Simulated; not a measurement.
# How settings change the result for twisted graphene bilayer, 46.83° (76 atoms), part 2 of 2

One fixed geometry of twisted graphene bilayer, 46.83° (76 atoms) is solved on a ladder of settings.

Kohn-Sham DFT, PBE+D4, PAW (set soft_2), plane waves.

The cell: 76 C. Beside vacuum, support functions can miss their usual error bounds without a warning.

So far. Step 3 (Functional PBEsol+D4): Forces differ from the reference by 0.45 meV/Å r.m.s. Step 4 (Support functions low): Forces differ from the reference by 2.0 meV/Å r.m.s.; the energy by -3.8 meV/atom. It took 67 s and 10 cycles; the reference's time can't be set against it, since the two runs asked for unlike analyses.

### 5. Functional revPBE+D4

This functional strengthens the gradient correction of exchange, which tends to weaken binding against PBE. Besides, the parameters of the dispersion term change with the functional.

This step: Kohn-Sham DFT, revPBE+D4, PAW (set soft_2), plane waves.

File input.yaml:

```yaml
crystal:
  lattice:
    - [10.7229, 0.0, 0.0]
    - [-5.36145, 9.2863, 0.0]
    - [0.0, 0.0, 15.53]
  atoms:
    [... the 76 atom lines of step 2 ...]
kpoints:
  mp_grid: { grid: [2, 2, 1] }
hamiltonian:
  xc: revpbe
  dispersion: d4
scf:
  occupations: { method: gaussian, width: 0.05 }
output:
  forces: true
  populations: true
  dos:
    method: { smearing: { sigma: 0.1 } }
    de: 0.1
    projected:
      site_lists:
        C: [C]
        layer_1: [0, 1, 2, 3, 4, 5, 6, 7, 8, 9, 10, 11, 12, 13, 14, 15, 16, 17, 18, 19, 20, 21, 22, 23, 24, 25, 26, 27, 28, 29, 30, 31, 32, 33, 34, 35, 36, 37]
        layer_2: [38, 39, 40, 41, 42, 43, 44, 45, 46, 47, 48, 49, 50, 51, 52, 53, 54, 55, 56, 57, 58, 59, 60, 61, 62, 63, 64, 65, 66, 67, 68, 69, 70, 71, 72, 73, 74, 75]
  eigenvalues: true
```

Command:

```sh
$ dft run input.yaml --threads 4 --pin off --max-ram 8192MiB --backend cpu --events-out ev --progress --plain --runs-dir out
```

Numbers of over 12 decimals in the logs are rounded to 6 here.

Output:

```text
[...]
Crystal: 76 atoms, lattice volume = 1546.416 Å³
Basis set: ecut = 420 eV, 30177 PW (Γ), exchange–correlation on 144×144×216 points (8 copies of the dense FFT grid, shifted against one another)
Bands: 228, of which v1, the nominal top of the filled ones, is band 152 counted from 1 (151 counted from 0)
Symmetry: 12 space group operations
[...]
k-points: 2 of 4
[...]
SCF iter   1: F=—  HF=-19168.272612 eV  |F-HF|=—  |Δ(HF+E_count)|=         —  Δρ=2.59e-3  dr2=1.13e-1  ethr=1.77e-3  ⟨swp⟩=10.0  Hψ=2836  notcnv=0  defer=72
[...]
SCF iter   7: F=—  HF=-19168.267836 eV  |F-HF|=—  |Δ(HF+E_count)|=   4.51e-6  Δρ=3.75e-6  dr2=3.71e-7  ethr=1.07e-9  ⟨swp⟩=2.0  Hψ=610  notcnv=0  defer=110
SCF iter   8: F=-19168.267836 eV  HF=-19168.267836 eV  |F-HF|=3.07e-8  |Δ(HF+E_count)|=   1.95e-7  Δρ=9.44e-7  dr2=1.05e-8  ethr=3.29e-11  ⟨swp⟩=34.5  Hψ=4357  notcnv=0
SCF 1 converged in 8 iterations: F = -19168.267836 eV  dr2 = 1.05e-8
[...]
SCF converged after 8 iterations
Free energy (F): -19168.267836 eV
[...]
Internal energy: -19168.267836 eV  (E = F + TS)
E sigma→0 (E₀):  -19168.267836 eV
Fermi energy:    0.680329 eV
[...]
Σ components = -19168.267836   (vs F -19168.267836, Δ=0.00e0)
--- Forces (eV/Å), atoms counted from 1 ---
  atom   1  C     -0.00038313    -0.00312805     0.04261904
  atom   2  C      0.00041274     0.00994964     0.03745944
  atom   3  C     -0.00757262     0.01022898     0.03262114
  atom   4  C      0.01238716     0.00960090     0.03577092
[...]
atom  76  C     -0.00325107    -0.00627253    -0.02652982
  max |Σ_I F_I| component: 1.63e-16 eV/Å
--- Band table (eV) ---
[...]
--- Löwdin populations: 76 sites ---
  site symbol       q [e]
     0      C      3.9598
     1      C      3.9612
     2      C      3.9606
[...]
75      C      3.9607
  spilling = 0.009900 (of n_electrons = 304.000000)
```

The job ended after 23 s (4 threads of Arm Neoverse V2, shared host; peak memory 3.5 GiB).

Forces differ from the reference by 23 meV/Å r.m.s.

### 6. Accuracy high

The program's preset is set to high. The cutoff stays at 420 eV, so this doesn't test the plane-wave basis.

This step: Kohn-Sham DFT, PBE+D4, PAW (set soft_2), plane waves.

Changes to input.yaml since step 5:

```diff
@@ -10,3 +10,3 @@
 hamiltonian:
-  xc: revpbe
+  xc: pbe
   dispersion: d4
@@ -26 +26,2 @@
   eigenvalues: true
+accuracy: high
```

Output:

```text
[...]
Crystal: 76 atoms, lattice volume = 1546.416 Å³
Basis set: ecut = 420 eV, 30177 PW (Γ), exchange–correlation on 162×162×240 points (8 copies of the dense FFT grid, shifted against one another)
Bands: 228, of which v1, the nominal top of the filled ones, is band 152 counted from 1 (151 counted from 0)
Symmetry: 12 space group operations
[...]
k-points: 2 of 4
[...]
SCF iter   1: F=—  HF=-19081.787670 eV  |F-HF|=—  |Δ(HF+E_count)|=         —  Δρ=2.43e-3  dr2=1.08e-1  ethr=1.77e-3  ⟨swp⟩=10.0  Hψ=2832  notcnv=0  defer=75
[...]
SCF iter   7: F=—  HF=-19081.777187 eV  |F-HF|=—  |Δ(HF+E_count)|=   8.34e-7  Δρ=3.63e-6  dr2=3.32e-7  ethr=9.91e-10  ⟨swp⟩=2.5  Hψ=586  notcnv=0  defer=112
SCF iter   8: F=-19081.777187 eV  HF=-19081.777187 eV  |F-HF|=3.52e-8  |Δ(HF+E_count)|=   1.44e-8  Δρ=6.70e-7  dr2=4.57e-9  ethr=3.29e-11  ⟨swp⟩=33.0  Hψ=4426  notcnv=0
SCF 1 converged in 8 iterations: F = -19081.777187 eV  dr2 = 4.57e-9
[...]
SCF converged after 8 iterations
Free energy (F): -19081.777187 eV
[...]
Internal energy: -19081.777187 eV  (E = F + TS)
E sigma→0 (E₀):  -19081.777187 eV
Fermi energy:    0.575971 eV
[...]
Σ components = -19081.777187   (vs F -19081.777187, Δ=0.00e0)
--- Forces (eV/Å), atoms counted from 1 ---
  atom   1  C     -0.00040012    -0.00289778     0.00374569
  atom   2  C      0.00046138     0.01012961    -0.00240759
  atom   3  C     -0.00779708     0.01066912    -0.00652275
  atom   4  C      0.01252646     0.00979376    -0.00365161
[...]
atom  76  C     -0.00350322    -0.00628736     0.01247052
  max |Σ_I F_I| component: 4.51e-17 eV/Å
--- Band table (eV) ---
[...]
--- Löwdin populations: 76 sites ---
  site symbol       q [e]
     0      C      3.9604
     1      C      3.9618
     2      C      3.9612
[...]
75      C      3.9613
  spilling = 0.009745 (of n_electrons = 304.000000)
```

It took 24 s on 4 threads; peak memory 3.7 GiB.

Forces differ from the reference by 0.001 meV/Å r.m.s. The change had no effect here: energy, forces and cycles are those of the reference.

### 7. Changed: scf.n_extra_bands = 8

Changed here: scf.n_extra_bands = 8.

Changes to input.yaml since step 6:

```diff
@@ -14,2 +14,3 @@
   occupations: { method: gaussian, width: 0.05 }
+  n_extra_bands: 8
 output:
@@ -26,2 +27 @@
   eigenvalues: true
-accuracy: high
```

Output:

```text
[...]
Crystal: 76 atoms, lattice volume = 1546.416 Å³
Basis set: ecut = 420 eV, 30177 PW (Γ), exchange–correlation on 144×144×216 points (8 copies of the dense FFT grid, shifted against one another)
Bands: 160, of which v1, the nominal top of the filled ones, is band 152 counted from 1 (151 counted from 0)
Symmetry: 12 space group operations
[...]
k-points: 2 of 4
[...]
SCF iter   1: F=—  HF=-19081.788830 eV  |F-HF|=—  |Δ(HF+E_count)|=         —  Δρ=2.43e-3  dr2=1.08e-1  ethr=1.77e-3  ⟨swp⟩=7.5  Hψ=1774  notcnv=0
[...]
SCF iter   6: F=—  HF=-19081.777186 eV  |F-HF|=—  |Δ(HF+E_count)|=   1.67e-3  Δρ=6.42e-6  dr2=6.52e-7  ethr=6.33e-9  ⟨swp⟩=2.0  Hψ=612  notcnv=0
SCF iter   7: F=-19081.777187 eV  HF=-19081.777187 eV  |F-HF|=3.46e-8  |Δ(HF+E_count)|=   9.69e-7  Δρ=1.96e-6  dr2=7.87e-8  ethr=3.29e-11  ⟨swp⟩=9.5  Hψ=1618  notcnv=0
SCF 1 converged in 7 iterations: F = -19081.777187 eV  dr2 = 7.87e-8
[...]
SCF converged after 7 iterations
Free energy (F): -19081.777187 eV
[...]
Internal energy: -19081.777187 eV  (E = F + TS)
E sigma→0 (E₀):  -19081.777187 eV
Fermi energy:    0.575947 eV
[...]
Σ components = -19081.777187   (vs F -19081.777187, Δ=0.00e0)
--- Forces (eV/Å), atoms counted from 1 ---
  atom   1  C     -0.00038003    -0.00293095     0.00373748
  atom   2  C      0.00052894     0.01012423    -0.00241612
  atom   3  C     -0.00784588     0.01067315    -0.00652853
  atom   4  C      0.01252641     0.00978666    -0.00365975
[...]
atom  76  C     -0.00352997    -0.00623561     0.01247316
  max |Σ_I F_I| component: 4.47e-17 eV/Å
--- Band table (eV) ---
[...]
--- Löwdin populations: 76 sites ---
  site symbol       q [e]
     0      C      3.9604
     1      C      3.9618
     2      C      3.9612
[...]
75      C      3.9613
  spilling = 0.009745 (of n_electrons = 304.000000)
```

Elapsed: 16 s, on 4 threads; peak memory 3.3 GiB; 62 s of CPU time.

Forces differ from the reference by 0.026 meV/Å r.m.s.

### 8. What each setting buys

Differences are against the plane-wave reference (Kohn-Sham DFT, PBE+D4, PAW (set soft_2), plane waves), whose r.m.s. force component is 0.00748 eV/Å. Energies are set beside the reference only for runs with its functional, potentials and electron count. Times are for 4 threads of Arm Neoverse V2, shared host. The reference's time includes the DOS, ELF and grids, which some other runs skip.

```
                  run  Δ force, r.m.s. (meV/Å)  Δ energy (meV/atom)  cycles  time  host memory (GiB)
            reference                        -                    -       8  25 s                3.5
 functional PBEsol+D4                    0.449                    -       7  23 s                3.5
support functions low                     2.02                -3.83      10  67 s                2.6
 functional revPBE+D4                     22.6                    -       8  23 s                3.5
        accuracy high                    0.001                    0       8  24 s                3.7
scf.n_extra_bands = 8                    0.026                    0       7  16 s                3.3
```

### 9. The reference in detail

The comparisons rest on this run, so its electronic structure is set out here.

The mean of these charges, 0.039 e, is only the charge that the projection spills.

Löwdin charges by element (they lack the spilled electrons, 0.039 e an atom on average):

```
element  coordination  atoms  mean charge (e)  spread   least    most
      C           all     76            0.039  6.0e-4  0.0382  0.0404
```

By region:

```
 region  atoms  mean length of the force (eV/Å)
layer 1     38                            0.012
layer 2     38                            0.012
```

States in the cell by windows of 1 eV, zero at the Fermi level; the larger projections on atomic orbitals stand beside the total:

```
from (eV)  to (eV)  total   C p  layer 1  layer 2  C s
      -18      -17   12.2   4.3      6.0      6.0  7.7
      -17      -16    6.8   2.7      3.3      3.3  4.0
      -16      -15   17.1   7.5      8.4      8.4  9.4
      -15      -14   13.3   5.7      6.6      6.6  7.5
      -14      -13   11.7   6.7      5.8      5.8  4.9
      -13      -12   10.4   7.0      5.1      5.1  3.3
      -12      -11   18.0  12.2      8.9      8.9  5.6
      -11      -10    7.8   5.7      3.9      3.9  2.0
      -10       -9    9.6   8.0      4.8      4.8  1.5
       -9       -8   24.8  20.6     12.3     12.3  4.1
       -8       -7   16.7  15.6      8.2      8.2  0.8
       -7       -6   41.3  38.9     20.4     20.4  2.0
       -6       -5   24.3  23.5     12.0     12.0  0.5
       -5       -4   22.1  21.7     11.0     11.0  0.3
       -4       -3   20.7  20.5     10.3     10.3  0.1
       -3       -2   16.1  16.0      8.0      8.0  0.0
       -2       -1    8.8   8.8      4.4      4.4  0.0
       -1        0    3.2   3.2      1.6      1.6  0.0
        0        1    2.8   2.8      1.4      1.4  0.0
        1        2   11.7  11.3      5.6      5.6  0.0
        2        3    9.6   9.2      4.6      4.6  0.0
        3        4   18.7  14.4      7.2      7.2  0.0
        4        5   11.5   4.3      2.2      2.2  0.0
```

Between -20 and -18 eV lie 19 more states.

The levels nearest the highest filled one (over half full), pooled over k-points and spins:

```
level less the highest filled one (eV)  occupation
                                -0.972           2
                                -0.969           2
                                 -0.16           2
                                -0.155           2
                                -0.004           2
                                     0           2
                                  1.78           0
                                  1.79           0
                                  2.08           0
                                  2.08           0
                                  2.39           0
                                  2.39           0
```

Planar average of the electrostatic potential energy along the normal, with the Fermi level as zero, after a running mean with a triangular window 4 Å wide at its base:

```
height (Å)  potential energy (eV)
       0.0                   4.31
       0.4                   4.31
       0.9                   4.31
       1.3                   4.31
       1.7                   4.31
       2.2                   4.31
       2.6                   4.30
       3.0                   4.25
       3.5                   4.04
       4.0                   2.59
       4.5                   0.19
       4.9                  -2.71
       5.3                  -5.61
       5.8                  -7.99
       6.2                  -8.57
       6.6                  -6.94
       7.0                  -4.60
       7.5                  -3.07
       7.9                  -2.86
       8.3                  -3.95
       8.8                  -6.15
       9.2                  -8.22
       9.6                  -8.45
      10.1                  -6.51
      10.5                  -3.69
      10.9                  -0.76
      11.4                   1.90
      11.9                   3.86
      12.4                   4.21
      12.8                   4.29
      13.2                   4.30
      13.7                   4.31
      14.1                   4.31
      14.5                   4.31
      15.0                   4.31
      15.4                   4.31
```

Electrostatic potential energy in the ca plane at fractional y = 0.018, with atoms of C within 0.2 Å of it. With pseudopotentials it is smooth inside the atoms' cores, unlike the true potential.

Ten even steps from '0' (-34 eV) to '9' (5 eV), each cell a mean:
```
99999999999999998889999998888999999999999999
99999999999999985358999996225899999999999999
99999999999999961017999982001799999999999999
99999999999999972037999984003899999999999999
99999999999999986578999997326899999999999999
99999999999999974048999983002799999999999999
99999999999999974148999984003899999999999999
99999999999999986468999998557999999999999999
99999999999999987678999999888999999999999999
99999999999999987678999999888999999999999999
99999999999999973148999998768999999999999999
99999999999999974148999997226899999999999999
99999999999999987678999986115899999999999999
99999999999999998889999998667999999999999999
99999999999999998889999998668999999999999999
99999999999999987678999997547899999999999999
99999999999999961017999997326899999999999999
99999999999999950006999996115899999999999999
99999999999999974147999997557999999999999999
99999999999999961027999996225899999999999999
99999999999999950005999984003899999999999999
99999999999999973137999997336899999999999999
99999999999999998789999998888999999999999999
99999999999999999899999999889999999999999999
```
Columns run along c (15.5 Å; values clipped at the 3rd and 97th percentile), rows up along a (10.7 Å). Atoms in or near the plane, at fractional coordinates: C at (0.39, 0.28), C at (0.39, 0.14), C at (0.61, 0.75), C at (0.61, 0.88).

Valence density in the ca plane at fractional y = 0.018, with atoms of C within 0.2 Å of it. It is the smooth field of the valence electrons, not physical close to the nuclei.

Values in e/Å³, 13 rows by 16 columns, each cell a mean:
```
0.0 0.0 0.0 0.0 0.0 0.2 0.6 0.1 0.1 0.6 0.4 0.0 0.0 0.0 0.0 0.0
0.0 0.0 0.0 0.0 0.0 0.5 1.5 0.2 0.1 1.3 0.9 0.0 0.0 0.0 0.0 0.0
0.0 0.0 0.0 0.0 0.0 0.3 1.0 0.2 0.1 1.3 0.8 0.0 0.0 0.0 0.0 0.0
0.0 0.0 0.0 0.0 0.0 0.5 1.4 0.2 0.1 1.2 0.8 0.0 0.0 0.0 0.0 0.0
0.0 0.0 0.0 0.0 0.0 0.3 0.8 0.1 0.1 0.4 0.2 0.0 0.0 0.0 0.0 0.0
0.0 0.0 0.0 0.0 0.0 0.3 1.0 0.2 0.1 0.5 0.3 0.0 0.0 0.0 0.0 0.0
0.0 0.0 0.0 0.0 0.0 0.4 1.2 0.2 0.1 1.2 0.7 0.0 0.0 0.0 0.0 0.0
0.0 0.0 0.0 0.0 0.0 0.1 0.3 0.1 0.1 0.6 0.4 0.0 0.0 0.0 0.0 0.0
0.0 0.0 0.0 0.0 0.0 0.3 0.9 0.1 0.1 1.0 0.7 0.0 0.0 0.0 0.0 0.0
0.0 0.0 0.0 0.0 0.0 0.5 1.6 0.2 0.1 1.0 0.6 0.0 0.0 0.0 0.0 0.0
0.0 0.0 0.0 0.0 0.0 0.5 1.6 0.2 0.1 1.0 0.6 0.0 0.0 0.0 0.0 0.0
0.0 0.0 0.0 0.0 0.0 0.5 1.3 0.2 0.1 1.1 0.7 0.0 0.0 0.0 0.0 0.0
0.0 0.0 0.0 0.0 0.0 0.1 0.3 0.1 0.0 0.2 0.2 0.0 0.0 0.0 0.0 0.0
```
Columns run along c (15.5 Å), rows up along a (10.7 Å). Atoms in or near the plane, at fractional coordinates: C at (0.39, 0.28), C at (0.39, 0.14), C at (0.61, 0.75), C at (0.61, 0.88).

Löwdin charges run from +0.04 to +0.04 e, about a mean that is the spilled charge alone. The potential stands 4.31 eV above the Fermi level over the upper face and 4.31 eV under the lower one, a reading of the work function, with no dipole correction. The Fermi level falls in a spacing of 1.8 eV between levels, so it is uncertain by that much.

### 10. Structure statistics

These statistics describe the geometry on which the runs were made.

Normalised to the volume that the atoms fill. Pair distribution function in bins of 0.1 Å:

```
r (Å)  total
 1.35   0.00
 1.45   8.32
 1.55   0.00
 1.65   0.00
 1.75   0.00
 1.85   0.00
 1.95   0.00
 2.05   0.00
 2.15   0.00
 2.25   0.00
 2.35   0.00
 2.45   5.52
 2.55   0.00
 2.65   0.00
 2.75   0.00
 2.85   2.12
 2.95   0.00
 3.05   0.00
 3.15   0.00
 3.25   0.00
 3.35   0.03
 3.45   0.30
 3.55   0.56
 3.65   0.20
 3.75   2.75
 3.85   0.30
 3.95   0.46
 4.05   0.38
 4.15   0.31
 4.25   2.19
 4.35   0.19
 4.45   0.36
 4.55   0.17
 4.65   0.41
 4.75   0.20
 4.85   0.46
 4.95   1.50
 5.05   0.35
 5.15   1.42
 5.25   0.33
 5.35   0.25
 5.45   0.33
 5.55   0.17
 5.65   0.83
```

Bonds by pair of elements; cutoffs follow the first minimum of g(r), held within bounds set by covalent radii, and pairs that aren't listed don't count as bonded:

```
pair A-B  cutoff (Å)  bonds  mean length (Å)  spread (Å)  shortest (Å)  B about A  A about B
     C-C        1.82    114             1.42           0          1.42          3          3
```

How many atoms have how many bonded neighbours:

```
element  mean   3
      C     3  76
```

Bond angles, per cent of each kind in bins of 5°:

```
angle (°)  C-C-C
  115–120   58.8
  120–125   41.2
```

Bond angles (no mean is given where the spread exceeds 20°):

```
angle  count  mean (°)  spread (°)
C-C-C    228       120           0
```

The first maximum of g(r) stands at about 1.43 Å. By these cutoffs all C atoms have 3 bonded neighbours.

The surroundings of C4, picked at random, nearest first, numbered as they follow in the input and with coordinates relative to it.

```
atom      x      y     z  distance (Å)  bonds  Löwdin charge (e)
  C4   0.00   0.00  0.00          0.00      3               0.04
  C1  -0.56  -1.30  0.00          1.42      3               0.04
 C11   1.41   0.16  0.00          1.42      3               0.04
  C3  -0.85   1.14  0.00          1.42      3               0.04
 C22   1.98   1.47  0.00          2.46      3               0.04
 C34  -1.98  -1.47  0.00          2.46      3               0.04
  C2   0.28  -2.44  0.00          2.46      3               0.04
 C12   2.26  -0.98  0.00          2.46      3               0.04
 C14  -0.28   2.44  0.00          2.46      3               0.04
  C6  -2.26   0.98  0.00          2.46      3               0.04
```

The column of bonds counts only the pairs C-C within 1.82 Å; other neighbours, such as metal atoms beside each other in a compound, aren't counted, and periodic images can show an atom twice.

### 11. What came out

```yaml
free_energy_per_atom: -251.0760 eV/atom
r_m_s_force_component: 0.00748 eV/Å
potential_in_mid_vacuum_over_the_fermi_level: 4.309 eV
wall_time_of_the_6_dft_runs: 3 min
```

Accuracy high had no effect here: forces stay within 0.002 meV/Å and the energy within 0.002 meV/atom. Among the changes of functional, dispersion, potentials or spin set against this reference, functional revPBE+D4 moves the forces most, by 23 meV/Å r.m.s. Among numerical settings that move the forces the force difference runs from 0.026 meV/Å (scf.n_extra_bands = 8) to 2.0 meV/Å (support functions low). At 76 atoms the run with support functions low takes roughly 2.6 times the time of plane waves (whose run also made extra analyses, so the like-for-like ratio is larger), in 10 SCF cycles against 8. Differences between support functions and plane waves include what basis error the plane-wave run still has.

No gap is quoted: the bands of a honeycomb sheet meet or nearly meet at one point of the zone, so the spacing of levels depends on whether the mesh holds it and on how the neighbours disturb the sheet. The potential stands 4.31 eV above the Fermi level over the upper face and 4.31 eV under the lower one, a reading of the work function, with no dipole correction. The Fermi level falls in a spacing of 1.8 eV between levels, so it is uncertain by that much. By these cutoffs all C atoms have 3 bonded neighbours.

[Logs are printed without paths, hosts, clocks, repeated set-up lines and the standing remarks that a program may print on its own settings, such as how far it seeks lower states.]

[Hosts, paths, dates, database ids (printed as entryN), source tags and the programs' standing remarks are cut or masked in the printed files.]
